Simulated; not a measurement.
# MgO(001) slab, 2 layers: from the cell to its phonons

The cell of MgO(001) slab, 2 layers is at rest. What are its phonons? After the zone centre comes a 4×4×1 q mesh on a 8×8×1 k mesh.

Main program and level: unnamed code; DFT PBEsol, scalar-relativistic, plane waves, PAW.

**1. Set-up**

The cell holds 4 atoms: 2 Mg and 2 O. Its edges and angles: a = 2.877 Å, b = 2.877 Å, c = 28.010 Å, α = 90.0°, β = 90.0°, γ = 90.0°. Vacuum lies along c.

**2. Linear response at the zone centre**

The cell comes from relaxations at this level that are not shown. The zone centre comes first: it holds the modes that light can see, as far as symmetry allows. The response to a homogeneous field gives the Born charges and the dielectric tensor.

input.yaml reads:

```yaml
crystal:
  lattice:
    - [2.0341826175, 2.0341826175, 0.0]
    - [-2.0341826175, 2.0341826175, 0.0]
    - [0.0, 0.0, 28.01000518]
  atoms:
    - { symbol: Mg, position: [0.0, 0.0, 0.232073051] }
    - { symbol: Mg, position: [0.5, 0.5, 0.307198538] }
    - { symbol: O, position: [0.5, 0.5, 0.2302256323] }
    - { symbol: O, position: [0.0, 0.0, 0.3090459566] }
  periodic: [true, true, false]
kpoints:
  mp_grid: { grid: [8, 8, 1] }
hamiltonian:
  xc: pbesol
scf:
  occupations: { method: fixed }
output:
  eigenvalues: true
phonons:
  method: dfpt
  dielectric: true
```

On the command line:

```sh
> dft run input.yaml --threads 8 --pin off --max-ram 14336MiB --backend cpu --events-out ev --progress --plain --runs-dir out
```

Numbers of over 12 decimals in the logs are rounded to 6 here.

The program printed:

```text
Warning: phonons.dielectric: true without phonons.rigid_motions: the static dielectric tensor ε⁰ will be withheld (ε∞, Z* and the rows of modes are given); for a crystal or a slab, whose only rigid motions are the translations, set phonons.rigid_motions: translations
Warning: crystal.symmetry: narrowed to the stabiliser of the run's FFT grids — unitary ops 16 → 8. A phonons.method: dfpt run fills in the rows of the dynamical matrix that it does not solve by its symmetry operations, which is exact only for operations that map its FFT grids onto themselves: filled in by any other, the frequencies could depend on the order in which like atoms are typed, or, by more than the grids' own error, on where the crystal sits among the grids' points. Excluded: 8 operations. The run can therefore solve more perturbations, solve them on more k-points, or both, and cost more. [rest of the remark cut]
Engine: dft, aarch64-unknown-linux-gnu
Pseudopotentials: kind: paw
Pseudopotential: Mg, paw, valence charge 10, recommended cutoff 420 eV (normal), Mg.paw
Pseudopotential: O, paw, valence charge 6, recommended cutoff 420 eV (normal), O.paw
Functional definition: PBEsol
  exchange = pbesol_x
  correlation = pbesol_c
Crystal: 4 atoms, lattice volume = 231.805 Å³
Basis set: ecut = 420 eV, 4521 PW (Γ), exchange–correlation on 40×40×384 points (8 copies of the dense FFT grid, shifted against one another)
Bands: 20, of which v1, the nominal top of the filled ones, is band 16 counted from 1 (15 counted from 0)
Symmetry: 16 space group operations
k-points: 21 of 64 (irreducible under 2 space group operations, time reversal used)
Non-local potential: Mg, projectors of the file, l = 0: 3, l = 1: 2, l = 2: 1
Non-local potential: O, projectors of the file, l = 0: 2, l = 1: 2, l = 2: 1
PAW form: soft (Blöchl's): semilocal exchange-correlation on the pseudo side does not see the compensation charge
PAW frozen core: Mg, regenerated for the run's functional, and the local potential with it (the file was generated under x = pbe(κ = 0.804, μ = 0.219515), c = pbe(β = 0.066725))
PAW frozen core: O, regenerated for the run's functional, and the local potential with it (the file was generated under x = pbe(κ = 0.804, μ = 0.219515), c = pbe(β = 0.066725))
PAW one-centre angular grid: Mg, 110 points (default); XC on 64 Gauss nodes
PAW one-centre angular grid: O, 110 points (default); XC on 64 Gauss nodes
Initial density: superposition of atomic densities (neutral atoms: chi_scale 0, normalization atom), corrected by the library's trained network
Initial wavefunctions: pseudopotential atomic-orbital guess
Functional: x = pbesol(κ = 0.804, μ = 0.123457), c = pbesol(β = 0.046)
SCF iter   1: F=—  HF=-4950.771058 eV  |F-HF|=—  |Δ(HF+E_count)|=         —  Δρ=5.87e-3  dr2=6.40e-2  ethr=1.77e-3  ⟨swp⟩=6.8  Hψ=2045  notcnv=0  defer=42
preconditioner: auto → none  [insulator: Δε(μ)=3.476 eV  Ē_g=12.283 eV  n_scr=16 (ndim 8)  ℏωp=9.8 eV  f_vac=0.791  ε∞_Penn≈1.6]
SCF iter   2: F=—  HF=-4950.759650 eV  |F-HF|=—  |Δ(HF+E_count)|=   1.14e-2  Δρ=3.12e-3  dr2=1.68e-2  ethr=2.00e-4  ⟨swp⟩=3.3  Hψ=953  notcnv=0  defer=42
SCF iter   3: F=—  HF=-4950.755089 eV  |F-HF|=—  |Δ(HF+E_count)|=   4.56e-3  Δρ=4.73e-4  dr2=2.26e-4  ethr=5.26e-5  ⟨swp⟩=2.2  Hψ=648  notcnv=0  defer=42
SCF iter   4: F=—  HF=-4950.755455 eV  |F-HF|=—  |Δ(HF+E_count)|=   3.66e-4  Δρ=1.38e-4  dr2=1.65e-5  ethr=7.05e-7  ⟨swp⟩=4.0  Hψ=1002  notcnv=0  defer=42
SCF iter   5: F=—  HF=-4950.755527 eV  |F-HF|=—  |Δ(HF+E_count)|=   7.25e-5  Δρ=3.67e-5  dr2=1.54e-6  ethr=5.17e-8  ⟨swp⟩=3.0  Hψ=768  notcnv=0  defer=42
SCF iter   6: F=—  HF=-4950.755549 eV  |F-HF|=—  |Δ(HF+E_count)|=   2.15e-5  Δρ=6.55e-6  dr2=7.32e-8  ethr=4.81e-9  ⟨swp⟩=3.1  Hψ=861  notcnv=0  defer=42
SCF iter   7: F=—  HF=-4950.755549 eV  |F-HF|=—  |Δ(HF+E_count)|=   2.45e-7  Δρ=1.11e-6  dr2=2.03e-9  ethr=2.29e-10  ⟨swp⟩=4.0  Hψ=941  notcnv=0  defer=42
SCF iter   8: F=-4950.755549 eV  HF=-4950.755549 eV  |F-HF|=2.48e-10  |Δ(HF+E_count)|=   1.10e-8  Δρ=1.09e-7  dr2=2.61e-11  ethr=1.00e-12  ⟨swp⟩=21.4  Hψ=4612  notcnv=0
SCF 1 converged in 8 iterations: F = -4950.755549 eV  dr2 = 2.61e-11
  greatest PAW one-centre occupation: 1.000 electrons in one spin orbital (limit 2), on the Mg atom at site 1 (counted from 0), in its partial waves of l = 0
DFPT response loops at Γ: preconditioner auto → none (the input reference at scf.mixing.eps_inf says where Resta's filter doesn't serve); β = 0.50; Broyden in place of MSR1
── the response to a field inside a basis, on 8×8×1 k-points: an SCF that follows is theirs, and a resumed run solves both again ──
Bands: 17, of which v1, the nominal top of the filled ones, is band 16 counted from 1 (15 counted from 0)
k-points: 10 of 64 (irreducible under 8 space group operations)
Initial density: handed on by an earlier stage of this run
Initial wavefunctions: pseudopotential atomic-orbital guess (no wavefunctions were taken with the density)
Eigensolver: Dense (10 Hₖ)
SCF iter   1: F=—  HF=-4950.754815 eV  |F-HF|=—  |Δ(HF+E_count)|=         —  Δρ=1.89e-4  dr2=1.84e-5  ethr=1.00e-1
preconditioner: auto → none  [insulator: Δε(μ)=3.959 eV  Ē_g=11.538 eV  n_scr=16 (ndim 8)  ℏωp=9.8 eV  f_vac=0.790  ε∞_Penn≈1.7]
SCF iter   2: F=—  HF=-4950.754815 eV  |F-HF|=—  |Δ(HF+E_count)|=   7.01e-7  Δρ=7.66e-5  dr2=6.69e-6  ethr=5.74e-8
SCF iter   3: F=—  HF=-4950.754815 eV  |F-HF|=—  |Δ(HF+E_count)|=   2.04e-7  Δρ=4.54e-5  dr2=1.40e-6  ethr=2.09e-8
SCF iter   4: F=-4950.754815 eV  HF=-4950.754815 eV  |F-HF|=5.24e-9  |Δ(HF+E_count)|=   7.59e-9  Δρ=3.68e-6  dr2=1.49e-8  ethr=4.39e-9
SCF 1 converged in 4 iterations: F = -4950.754815 eV  dr2 = 1.49e-8
DFPT response loops at Γ: mixed as the last ones told, above
SCF converged after 8 iterations
Free energy (F): -4950.755549 eV
Harris-Foulkes:  -4950.755549 eV  (|F-HF|=2.48e-10)
Internal energy: -4950.755549 eV  (E = F + TS)
E sigma→0 (E₀):  -4950.755549 eV
Fermi energy:    -5.275032 eV
--- Per-component energies (eV) ---
  E_band       = -1004.088437
  E_kinetic    = 508.206340
  E_local      = -67080.796215  (includes V_loc(G=0)·N_el)
  E_nonlocal   = 287.714433
  E_hartree    = 32834.697798
  E_xc         = -206.763585
  E_vxc        = -266.304210  (∫ρ·V_xc dr)
  E_paw        = -866.029998  (= ΣΔE_a)
  E_vpaw       = -122.309885  (= ΣTr[D̂ρ^β])
  E_aug_tail   = 0.004971  (compensation charges beyond the density's cutoff)
  E_ewald      = 29572.022406
  E_core_change = 0.188300  (= ΣΔE_core)
  E_smearing   = -0.000000  (= −TS)
  E_closure    = -0.000000  (closes the sum)
  Σ components = -4950.755549   (vs F -4950.755549, Δ=0.00e0)
--- Band table (eV; the first three rows and the last of 21) ---
  k-point 0: bands = [... 12 lower, -5.8558, -5.8558, -5.2750, -5.2750, -1.6668 (-1.6669°), -0.7955 (-0.7961°), 0.2385, 0.4432]
  k-point 1: bands = [... 12 lower, -5.9036, -5.8299, -5.8181, -5.2919, -1.2180 (-1.2181°), -0.5898 (-0.5902°), 0.5519, 0.7099]
  k-point 2: bands = [... 12 lower, -6.8468, -5.7573, -5.7421, -5.3427, -0.2281 (-0.2281°), -0.0092 (-0.0093°), 1.4417, 1.5039]
  k-point 20: bands = [... 12 lower, -7.3496, -7.3496, -5.8672, -5.8672, 4.0659, 4.0659, 4.7451, 4.7451]
  ° read free of the cell's end (the report's vacuum.weakly_bound_levels)
--- Phonons (Γ-DFPT): 8 representative perturbations + reference, on 21 of 64 k-points (Σ response iterations 34) ---
  ASR residual: 3.097e-4 → 0.000e0 eV/Å²; symmetrization residual: 4.858e-6 eV/Å²
  The last average, over the group as it would stand without the narrowing to the FFT grids, took up to 3.698e-5 eV/Å² of the zone centre's force constants
  ASR residual per site (eV/Å²): 1.34e-4 3.10e-4 1.08e-4 1.04e-4
  Γ frequencies (cm⁻¹): 0.00 0.00 0.00 215.46 215.46 288.38 471.53 489.23 489.23 505.28 505.28 550.69
  ε∞ (high-frequency dielectric tensor):
        1.412084    -0.000000     0.000000
       -0.000000     1.412084    -0.000000
        0.000000    -0.000000     1.140586
  α∞ (the layer's polarisability for a field applied outside it; Å, Gaussian; ε∞ is over the cell's 28.010 Å):
        0.918520    -0.000000     0.000000
       -0.000000     0.918520    -0.000000
        0.000000    -0.000000     0.313360
  ε⁰ (static dielectric tensor): not given — the deck does not say what the cell's rigid motions are, and on a molecule in a box or a wire the rigid rotations would enter the sum over the modes at Γ. For a crystal or a slab, whose only rigid motions are the translations, set phonons.rigid_motions: translations.
  Born effective charges Z* (e; rows j = field, columns β = displacement):
    site 0:
         1.99524   -0.00000   -0.00000
        -0.00000    1.99524    0.00000
        -0.00000    0.00000    0.51128
    site 1:
         1.99524   -0.00000    0.00000
        -0.00000    1.99524   -0.00000
         0.00000    0.00000    0.51128
    site 2:
        -1.99524    0.00000   -0.00000
         0.00000   -1.99524    0.00000
        -0.00000    0.00000   -0.51128
    site 3:
        -1.99524    0.00000    0.00000
         0.00000   -1.99524   -0.00000
         0.00000   -0.00000   -0.51128
  Z* charge neutrality: 3.675e-3 e pre-enforcement
  solved inside a basis spanned on kpoints, on 8×8×1 k-points, its susceptibility summed on 12×12×1: ε∞ is read to err by 2.1e-3, Z* by 1.6e-2 e (field_mesh: kpoints solves on kpoints); Z* is corrected for what the basis lacks
  optical modes at Γ without the LO–TO term, one row a degenerate level:
      ω (cm⁻¹)  modes    IR ((D/Å)²/amu)
        215.46      2             0.0000
        288.38      1             0.0000
        471.53      1             0.0000
        489.23      2            38.0777
        505.28      2             0.0000
        550.69      1             1.2502
```

It took 17 s on 8 threads of Arm Neoverse V2, shared host; peak memory 0.88 GiB; 1.9 min of CPU time.

The column dr2 measures how far the density is from self-consistency, as an energy; F and HF (Harris–Foulkes) agree once it is small.

Numbers from this step:

* gap on the k-mesh: 3.608 eV
* sum-rule residual before enforcement: 3.10e-4 eV/Å²
* miss of the charge sum rule: 0.003675 e
* estimated error of the dielectric tensor: 0.002119
* estimated error of the Born charges: 0.01600 e
* point group: 4/mmm
* area per atom: 2.069 Å²
* highest optical mode at the zone centre (no LO-TO term): 550.7 cm⁻¹
* lowest optical zone-centre mode: 215.5 cm⁻¹
* largest Born charge (third of the trace): 1.501 e

Without the LO-TO term. Patterns of degenerate modes are one choice out of their space. The modes at Γ (shares of kinetic energy by element, %):

```csv
mode,frequency (cm⁻¹),symmetry,Mg %,O %
1,0.0,acoustic,60,40
2,0.0,acoustic,60,40
3,0.0,acoustic,60,40
4,215.5,Eg,66,34
5,215.5,Eg,66,34
6,288.4,A1g,72,28
7,471.5,A1g,28,72
8,489.2,Eu,40,60
9,489.2,Eu,40,60
10,505.3,Eg,34,66
11,505.3,Eg,34,66
12,550.7,A2u,40,60
```

Displacements in mode 5 (215.5 cm⁻¹), the largest set to 1:
```
Mg1  1.00  0.00  0.00
Mg2 -1.00  0.00  0.00
O3   0.88  0.00  0.00
O4  -0.88  0.00  0.00
```

Displacements in mode 12 (550.7 cm⁻¹), the largest set to 1:
```
Mg1  0.00  0.00 -0.66
Mg2  0.00  0.00 -0.66
O3   0.00  0.00  1.00
O4   0.00  0.00  1.00
```

High-frequency dielectric tensor, averaged over the cell of height 28.0 Å or as lengthened by the program, vacuum included. Tensor:

|  | x | y | z |
| --- | --- | --- | --- |
| x | 1.412 | 0 | 0 |
| y | 0 | 1.412 | 0 |
| z | 0 | 0 | 1.141 |

Born charge (rows field, columns displacement) (e), principal values of the symmetric part by kind of site:

```
atom  atoms with these values    low  middle   high   mean
 Mg1                        2   0.51    2.00   2.00   1.50
  O3                        2  -2.00   -2.00  -0.51  -1.50
```

In full for Mg1:

```
2.00 0.00 0.00
0.00 2.00 0.00
0.00 0.00 0.51
```

Transverse modes. Infrared lines, with heights relative to the strongest:

```csv
position (cm⁻¹),label,relative intensity
216,Eg,0.0
288,A1g,0.0
472,A1g,0.0
489,Eu,100
505,Eg,0.0
551,A2u,3.3
```

Before it was imposed, the acoustic sum rule was missed by 3.1e-4 eV/Å² and the charge sum rule by 0.0037 e. Small misses are needed for a sound result but don't prove that mesh and cutoff are converged. The lowest optical mode is real, 215 cm⁻¹.

(Part 1 of 2 ends here.)

[Logs are printed without paths, hosts, clocks, repeated set-up lines and the standing remarks that a program may print on its own settings, such as how far it seeks lower states.]

[Hosts, paths, dates, database ids (printed as entryN), source tags and the programs' standing remarks are cut or masked in the printed files.]
